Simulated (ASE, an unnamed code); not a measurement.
# How settings change the result for Σ3 (111)[11-2] symmetric tilt boundary in Na2S (72 atoms), part 3 of 3

Aim: see how far forces, energy, pressure and gap of Σ3 (111)[11-2] symmetric tilt boundary in Na2S (72 atoms) move when the settings change, and what each change costs. A setting counts as converged where the r.m.s. difference of forces stays under 1 % of the r.m.s. force.

unnamed code; Kohn-Sham DFT, PBE, PAW (set soft_2), plane waves.

The cell: 24 S and 48 Na. The host structure and its lattice constant were typed by rule, without a check against the phase diagram.

So far. Step 7 (Support functions medium): Forces differ from the reference by 1.6 meV/Å r.m.s., 0.26 % of their size, well within a tolerance of 1 %; the energy by -0.58 meV/atom. It took 3.5 min and 17 cycles; the reference's time can't be set against it, since the two runs asked for unlike analyses. Step 8 (Accuracy high): Forces differ from the reference by 0.003 meV/Å r.m.s., 5.0e-4 % of their size.

## (10) The reference in detail

The comparisons rest on this run, so its electronic structure is set out here.

Length of the force by element:

```csv
element,coordination,atoms,mean length of the force (eV/Å),spread,least,most
Na,all,48,0.475,0.792,0.0338,3.00
S,all,24,0.774,0.902,0.0631,2.86
```

Löwdin charges by element (they lack the spilled electrons, 0.030 e an atom on average):

```
element  coordination  atoms  mean charge (e)  spread  least   most
     Na           all     48            0.631  0.0059  0.622  0.644
      S           all     24            -1.17  0.0023  -1.18  -1.17
```

By region:

```
     region  atoms  mean length of the force (eV/Å)
lower grain     36                            0.576
upper grain     36                            0.574
```

Density of states as counts of states in windows of 1 eV (from the Fermi level), total and the larger projections:

| from (eV) | to (eV) | total | S p | lower grain | upper grain | Na s |
| --- | --- | --- | --- | --- | --- | --- |
| -10 | -4 | 0.0 | 0.0 | 0.0 | 0.0 | 0.0 |
| -4 | -3 | 0.2 | 0.1 | 0.1 | 0.0 | 0.0 |
| -3 | -2 | 55.6 | 43.6 | 28.4 | 26.8 | 10.8 |
| -2 | -1 | 88.2 | 84.4 | 42.4 | 44.2 | 1.8 |
| -1 | 1 | 0.0 | 0.0 | 0.0 | 0.0 | 0.0 |
| 1 | 2 | 1.1 | 0.1 | 0.6 | 0.5 | 0.7 |
| 2 | 3 | 13.0 | 2.0 | 5.3 | 5.1 | 7.0 |
| 3 | 4 | 30.4 | 3.1 | 9.0 | 9.1 | 13.5 |
| 4 | 5 | 25.2 | 1.6 | 6.8 | 6.6 | 11.2 |

Between -26 and -10 eV lie 336 more states.

The stored curve holds about 480 of the 576 electrons; the rest, give or take the few that broadening carries across the Fermi level, lie in deeper levels below its range.

The levels nearest the highest filled one (over half full), pooled over k-points and spins:

| level less the highest filled one (eV) | occupation |
| --- | --- |
| -0.0442 | 2 |
| -0.0424 | 2 |
| -0.0377 | 2 |
| -0.0268 | 2 |
| -0.0041 | 2 |
| 0 | 2 |
| 2.26 | 0 |
| 2.91 | 0 |
| 3.18 | 0 |
| 3.35 | 0 |
| 3.36 | 0 |
| 3.46 | 0 |

Planar average of the electrostatic potential energy along the normal, with the Fermi level as zero, after a running mean with a triangular window 4 Å wide at its base:

| height (Å) | potential energy (eV) |
| --- | --- |
| 0.0 | -2.22 |
| 0.7 | -1.75 |
| 1.3 | -1.07 |
| 2.0 | -0.71 |
| 2.6 | -1.10 |
| 3.3 | -1.87 |
| 3.8 | -2.11 |
| 4.5 | -1.65 |
| 5.1 | -1.05 |
| 5.8 | -0.84 |
| 6.4 | -1.33 |
| 7.1 | -2.14 |
| 7.8 | -2.28 |
| 8.4 | -1.79 |
| 9.1 | -1.01 |
| 9.6 | -0.89 |
| 10.3 | -1.51 |
| 10.9 | -2.05 |
| 11.6 | -2.08 |
| 12.2 | -1.51 |
| 12.9 | -0.71 |
| 13.5 | -0.64 |
| 14.2 | -1.33 |
| 14.7 | -1.92 |
| 15.4 | -1.97 |
| 16.2 | -1.31 |
| 16.7 | -0.81 |
| 17.4 | -0.96 |
| 18.0 | -1.59 |
| 18.7 | -2.20 |
| 19.3 | -2.10 |
| 20.0 | -1.41 |
| 20.5 | -0.91 |
| 21.3 | -1.08 |
| 21.8 | -1.70 |
| 22.5 | -2.21 |

ELF in the ca plane at fractional y = 0.000, with atoms of S and Na within 0.2 Å of it. It is the smooth field of the valence electrons, not physical close to the nuclei.

Values, 12 rows by 16 columns, each cell a mean:
```
0.05 0.36 0.40 0.03 0.04 0.12 0.07 0.61 0.82 0.62 0.09 0.15 0.32 0.16 0.40 0.76
0.48 0.25 0.07 0.02 0.04 0.03 0.03 0.27 0.31 0.15 0.12 0.67 0.82 0.48 0.09 0.38
0.82 0.81 0.39 0.13 0.09 0.02 0.01 0.03 0.15 0.50 0.27 0.78 0.54 0.65 0.30 0.41
0.67 0.59 0.46 0.42 0.38 0.03 0.02 0.02 0.14 0.51 0.27 0.78 0.52 0.67 0.31 0.48
0.73 0.67 0.44 0.39 0.30 0.34 0.11 0.02 0.03 0.13 0.15 0.76 0.82 0.52 0.07 0.12
0.69 0.78 0.28 0.17 0.58 0.79 0.26 0.13 0.04 0.02 0.06 0.38 0.27 0.12 0.02 0.04
0.18 0.28 0.10 0.62 0.58 0.72 0.32 0.49 0.26 0.02 0.01 0.04 0.27 0.49 0.07 0.04
0.45 0.03 0.06 0.64 0.61 0.76 0.31 0.48 0.25 0.04 0.01 0.02 0.28 0.50 0.07 0.03
0.45 0.03 0.04 0.47 0.82 0.74 0.19 0.13 0.28 0.36 0.05 0.02 0.05 0.14 0.03 0.06
0.06 0.03 0.02 0.18 0.38 0.16 0.07 0.55 0.82 0.73 0.12 0.13 0.03 0.02 0.13 0.49
0.03 0.12 0.15 0.03 0.06 0.47 0.29 0.72 0.48 0.79 0.26 0.51 0.12 0.02 0.34 0.81
0.02 0.41 0.43 0.02 0.06 0.48 0.30 0.71 0.53 0.79 0.26 0.50 0.12 0.03 0.48 0.68
```
Columns run along c (16.0 Å, from fractional 0.29 to 1.00 of the cell), rows up along a (8.0 Å). Atoms in or near the plane, at fractional coordinates: Na at (0.37, 0.00), S at (0.33, 0.66), Na at (0.46, 0.66), S at (0.50, 0.41), Na at (0.87, 0.40), Na at (0.63, 0.40), S at (0.83, 0.74), Na at (0.71, 0.74), Na at (0.96, 0.74), S at (0.67, 0.07), Na at (0.54, 0.07), Na at (0.79, 0.07).

Valence density in the ca plane at fractional y = 0.000, with atoms of S and Na within 0.2 Å of it. It is the smooth field of the valence electrons, not physical close to the nuclei.

Ten steps, logarithmic in the rise over the least value, from '0' (0 e/Å³) to '9' (19 e/Å³), each cell a mean:
```
00037973000000111000122332100012100000001233
00013531000000000000011111000000111000001234
00001100000000000000000000000001222110000122
01111000000000000000000013420012333310002432
12322100001100000000000037861013433321016874
23443210135410000000000159972123323431027995
34334310279840000000000037861013433321016874
34224310279951000000000012310012333321001331
23443210147621000000000000000001222110000000
12332100012222110000000000000000111100000000
11111000001233321000221000000000000121000000
11000000012343431003674100000000002575100000
43100000012332332115997100000000003898300000
87200000012333432115896100000000003798300000
98300000001334321002553000000000001454100000
86200000001122211000111000000000000010000000
32000000000111100000011111000000000000000000
00000000000000111000112322100001000000000000
00000000000000355200133433210145410000000012
00001220000001698511233233211389720000000123
00026762000002799511233233211489830000001234
00038984000001476300134443210267510000001233
```
Columns run along c (16.0 Å, from fractional 0.29 to 1.00 of the cell), rows up along a (8.0 Å). Atoms in or near the plane, at fractional coordinates: Na at (0.37, 0.00), S at (0.33, 0.66), Na at (0.46, 0.66), S at (0.50, 0.41), Na at (0.87, 0.40), Na at (0.63, 0.40), S at (0.83, 0.74), Na at (0.71, 0.74), Na at (0.96, 0.74), S at (0.67, 0.07), Na at (0.54, 0.07), Na at (0.79, 0.07).

Forces differ by site in this geometry: Na atoms with 2 neighbours bear 2.2 eV/Å on average, against 0.14 eV/Å for those with 4. Mean Löwdin charges: Na +0.63, S -1.17 e (they miss 0.37 % of the electrons, so they add up to more than the cell's charge). The largest share in the top eV of filled states is S p (97 % of the projected weight), and in the lowest eV of empty states Na s (65 % of the projected weight).

## (11) Distances and neighbours

Bonds and neighbours are counted at the geometry of the runs.

Density 1.85 g/cm³, 23.33 Å³ an atom.

Pair distribution functions g(r), in bins of 0.1 Å:

```
r (Å)  total  Na-Na   Na-S    S-S
 2.15   0.00   0.00   0.00   0.00
 2.25   0.40   0.00   0.91   0.00
 2.35   0.37   0.00   0.82   0.00
 2.45   0.00   0.00   0.00   0.00
 2.55   0.00   0.00   0.00   0.00
 2.65   0.00   0.00   0.00   0.00
 2.75   1.67   0.00   3.77   0.00
 2.85   8.51   0.00  19.10   0.00
 2.95   0.12   0.00   0.27   0.00
 3.05   0.88   1.85   0.12   0.00
 3.15   0.89   0.23   1.76   0.00
 3.25   4.70  10.60   0.00   0.00
 3.35   1.03   2.31   0.00   0.00
 3.45   0.00   0.00   0.00   0.00
 3.55   0.00   0.00   0.00   0.00
 3.65   0.08   0.09   0.09   0.00
 3.75   0.92   0.82   1.23   0.00
 3.85   0.17   0.40   0.00   0.00
 3.95   0.00   0.00   0.00   0.00
 4.05   0.00   0.00   0.00   0.00
 4.15   0.00   0.00   0.00   0.00
 4.25   0.06   0.07   0.06   0.00
 4.35   0.60   0.43   0.43   1.96
 4.45   0.00   0.00   0.00   0.00
 4.55   1.55   1.94   0.00   6.21
 4.65   7.10  11.00   0.00  19.90
 4.75   0.18   0.15   0.26   0.00
 4.85   0.73   0.70   0.15   3.16
 4.95   0.00   0.00   0.00   0.00
 5.05   0.02   0.05   0.00   0.00
 5.15   0.37   0.31   0.52   0.00
 5.25   0.26   0.00   0.59   0.00
 5.35   2.06   0.00   4.63   0.00
 5.45   5.92   0.00  13.30   0.00
 5.55   0.27   0.30   0.30   0.00
 5.65   2.19   4.83   0.11   0.00
 5.75   0.63   0.96   0.46   0.00
 5.85   0.01   0.03   0.00   0.00
 5.95   0.44   0.81   0.17   0.00
 6.05   0.26   0.48   0.10   0.00
 6.15   0.15   0.34   0.00   0.00
 6.25   0.25   0.21   0.35   0.00
 6.35   0.95   1.09   0.58   1.84
 6.45   0.27   0.36   0.00   1.00
```

Bonds by pair of elements; cutoffs follow the first minimum of g(r), held within bounds set by covalent radii, and pairs that aren't listed don't count as bonded:

```csv
pair A-B,cutoff (Å),bonds,mean length (Å),spread (Å),shortest (Å),B about A,A about B
Na-S,3.08,168,2.81,0.114,2.23,3.5,7
```

The cutoff for Na-S falls short of the minimum of g(r), so counts run low and odd coordinations can be artefacts.

How many atoms have how many bonded neighbours:

```csv
element,mean,2,3,4,5,8
Na,3.5,8,8,32,0,0
S,7,0,0,0,8,16
```

For some of the pairs, g(r) has its first main peak near 3.27 Å (Na-Na), 2.83 Å (Na-S) and 4.62 Å (S-S).

Local excerpt of 10 atoms (numbers count through the whole input) about Na59, picked at random; x, y, z are measured from there.

```csv
atom,x,y,z,distance (Å),bonds,Löwdin charge (e),Fx,Fy,Fz (eV/Å)
Na59,0.00,0.00,0.00,0.00,3,0.64,0.09,0.03,-0.07
S40,-1.32,-2.29,-0.95,2.81,8,-1.17,-0.10,0.00,0.13
S61,2.65,0.02,-0.94,2.82,8,-1.17,0.07,-0.07,0.15
S55,-1.34,2.33,-0.92,2.84,8,-1.17,-0.05,-0.03,0.03
Na42,-1.30,-2.26,1.88,3.22,2,0.63,-2.40,0.00,-0.91
Na66,-2.63,0.02,-1.89,3.24,4,0.63,-0.12,0.00,0.01
Na63,2.61,-0.01,1.93,3.25,2,0.63,-1.56,0.03,-0.56
Na57,-1.33,2.30,1.88,3.26,2,0.63,-1.70,0.00,-0.56
Na72,1.35,2.31,-1.86,3.26,4,0.63,-0.06,0.06,-0.04
Na69,1.34,-2.32,-1.91,3.29,4,0.63,0.04,0.06,0.02
```

The column of bonds counts only the pairs Na-S within 3.08 Å; other neighbours, such as metal atoms beside each other in a compound, aren't counted, and periodic images can show an atom twice.

## (12) Summary of results

| Item | Value |
| --- | --- |
| free energy per atom | -1292.6339 eV/atom |
| density | 1.851 g/cm³ |
| pressure | 1.113 GPa |
| r.m.s. force component | 0.5886 eV/Å |
| gap (highest filled to lowest empty level) | 2.265 eV |
| wall time of the 7 DFT runs | 9.4 min |

In words: Tightening the reference moves its forces by 5.0e-4 % with the preset high at the same cutoff, within the tolerance. No finished run tests a higher cutoff or a denser k-mesh on its own, so convergence there is open. Of the other numerical variants, support functions medium (0.26 %) and cutoff 250 eV (0.50 %) stay within 1 % of the reference; Γ point alone (1.2 %) and cutoff 200 eV (1.6 %) lie over 1 %. The change to rPW86 exchange with PBE correlation+rVV10 moves the forces by 8.0 meV/Å r.m.s. (1.4 %). At 72 atoms the run with support functions medium takes roughly 2.5 times the time of plane waves (whose run also made extra analyses, so the like-for-like ratio is larger), in 17 SCF cycles against 8. Differences between support functions and plane waves include what basis error the plane-wave run still has.

Between filled and empty levels lie 2.26 eV on the run's k-points; the mesh holds the band edges only if they fold onto it, so the gap at this level can be narrower or closed, while semilocal functionals tend to narrow gaps against experiment. Forces differ by site in this geometry: Na atoms with 2 neighbours bear 2.2 eV/Å on average, against 0.14 eV/Å for those with 4.

**Limits.** The geometry was built by rule, was displaced at random and isn't relaxed at this level: its force components are 0.59 eV/Å r.m.s.

Wall times in the study that this comes from, which may hold more runs than are used here (Na2S, 72 atoms), on shared hosts:

| program | run | level | k-mesh | cutoff | hardware | runs | wall time |
| --- | --- | --- | --- | --- | --- | --- | --- |
| ASE | building the cell | – | – | – | 1 thread of Intel Xeon at 2.80GHz (Skylake/Cascade Lake) | 1 | 0.64 s |
| unnamed code | SCF and DOS | PBE | 2×2×1 | 420 eV | 4 threads of AMD EPYC 7R43 (Zen 3) | 2 | 86 to 88 s each |
| unnamed code | SCF and DOS | – | 2×2×1 | 420 eV | 4 threads of AMD EPYC 7R43 (Zen 3) | 1 | 96 s |
| unnamed code | SCF and DOS (altered settings) | PBE | 2×2×1 | 200 eV | 4 threads of AMD EPYC 7R43 (Zen 3) | 1 | 32 s |
| unnamed code | SCF and DOS (altered settings) | PBE | 1×1×1 | 420 eV | 4 threads of AMD EPYC 7R43 (Zen 3) | 1 | 17 s |
| unnamed code | SCF and DOS (altered settings) | PBE | 2×2×1 | 250 eV | 4 threads of AMD EPYC 7R43 (Zen 3) | 1 | 39 s |
| unnamed code | SCF | PBE, medium-accuracy support functions | 2×2×1 | 420 eV | 4 threads of AMD EPYC 7R43 (Zen 3) | 1 | 3.5 min |

[Logs are printed without paths, hosts, clocks, repeated set-up lines and the standing remarks that a program may print on its own settings, such as how far it seeks lower states.]

[Hosts, paths, dates, database ids (printed as entryN), source tags and the programs' standing remarks are cut or masked in the printed files.]
